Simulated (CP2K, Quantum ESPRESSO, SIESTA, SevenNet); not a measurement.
# Counterpoise by hand: MoS2 on Ru(0001) (50 atoms), CP2K double zeta, PBE+D3(BJ)

The cell holds 50 atoms (32 Ru, 6 Mo and 12 S). Recipe: 1 layer(s) of MoS2 at its own lattice constant on a slab of Ru(0001) strained in the plane by up to 1.4 % to a common cell of 53 Å^2; gaps of 2.35 Å as starting values, 15 Å of vacuum, lowest layers held; not relaxed, displaced by a Gaussian of 0.01 Å. Lattice constants are starting values near those of PBE.

Calculated with CP2K 2026.2: PBE+D3(BJ); DZVP-UZH, GTH-PBE potentials, 600 Ry; k-points 2×1×1. All runs use one cell and frozen positions; the face is 52.55 Å².

| run | free energy (eV) |
| --- | --- |
| whole cell | -96457.765 |
| lower part alone | -82023.527 |
| upper part alone | -14428.178 |
| lower part, with the upper part's basis functions | -82023.566 |
| upper part, with the lower part's basis functions | -14428.347 |

Task: Find the interaction energy per area with and without counterpoise, and the basis set superposition error of each part.

**Working.**

Uncorrected: -96457.765 − (-82023.527) − (-14428.178) = -6.060 eV, or -115.3 meV/Å².

The added functions change the lower part by -82023.566 − (-82023.527) = -0.039 eV and the upper part by -14428.347 − (-14428.178) = -0.169 eV, both downwards, as a larger basis should.

Counterpoise: -96457.765 − (-82023.566) − (-14428.347) = -5.852 eV, or -111.4 meV/Å².

A plane-wave run of the same three cells (Quantum ESPRESSO, PBE+D3(BJ); plane waves, SSSP efficiency, 45/360 Ry; k-points 2×1×1), whose basis doesn't follow the atoms, gives -6.260 eV, or -119.1 meV/Å². The uncorrected value lies 3.8 meV/Å² from it and the corrected one 7.8, on the same side.

Limits: the two programs also differ in potentials, and the geometry isn't a DFT minimum.

Measured cost of this study's runs, whether or not they are used above (PBE+D3(BJ), k-mesh 2×1×1), on shared hosts:

| program | run | formula | atoms | basis | hardware | runs | wall time |
| --- | --- | --- | --- | --- | --- | --- | --- |
| Quantum ESPRESSO's pw.x | SCF | Mo3Ru16S6 | 50 | – | 4 MPI ranks of Arm Neoverse V2 | 1 | 22 min |
| Quantum ESPRESSO's pw.x | SCF | Ru | 32 | – | 4 MPI ranks of Arm Neoverse V2 | 1 | 11 min |
| Quantum ESPRESSO's pw.x | SCF | MoS2 | 18 | – | 4 MPI ranks of Arm Neoverse V2 | 1 | 3.1 min |

[Hosts, paths, dates, database ids (printed as entryN), source tags and the programs' standing remarks are cut or masked in the printed files.]

[This study's Quantum ESPRESSO runs used version 7.5.]
